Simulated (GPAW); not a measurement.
An input for GPAW 26.7.0 (PtSeS (1T monolayer)):

```python
import json
import numpy as np
from gpaw.mpi import world
from gpaw.response.g0w0 import G0W0

gw = G0W0('full.gpw',
    filename='gw',
    kpts=[0, 5, 6, 8],
    bands=(12, 16),
    ecut=24,
    nbands=40,
    truncation='2D',
    integrate_gamma='sphere',
    q0_correction=True,
    frequencies={'type': 'nonlinear', 'domega0': 0.15, 'omega2': 15.0},
    eta=0.1,
    nblocksmax=True)
gw.calculate()
res = {mode: {k: v for k, v in r.items() if k != 'sigma_eskwn'}
       for mode, r in gw.all_results.items()}

if world.rank == 0:
    with open('result.json', 'w') as f:
        json.dump(res, f, default=lambda x: x.tolist())
```

```sh
mpirun -n 8 gpaw python run.py
```

The stored states that it reads are on a 15×15×1 mesh. The cell holds 3 atoms: 1 Pt, 1 S and 1 Se. Its edges and angles: a = 3.585 Å, b = 3.585 Å, c = 13.600 Å, α = 90.0°, β = 90.0°, γ = 120.0°. It derives from PtSeS. Vacuum lies along c.

**Question.** Estimate wall time and host memory on 8 MPI ranks of Arm Neoverse V1, shared host.

It took 4.2 min; on shared hardware allow 2.1 min to 8.5 min. Peak host memory was 4.0 GiB.

The screening grows as filled bands × empty bands × pairs of k points, times the square of the screening basis for the matrix.

[Paths, hosts, dates, memory and timing lines, banners, echoed tables and standing remarks are left out of the program output.]

[Logs are printed without paths, hosts, clocks, repeated set-up lines and the standing remarks that a program may print on its own settings, such as how far it seeks lower states.]

[Runs of the session that timed out or met a known fault of the program may be left out.]

[Hosts, paths, dates, database ids (printed as entryN), source tags and the programs' standing remarks are cut or masked in the printed files.]
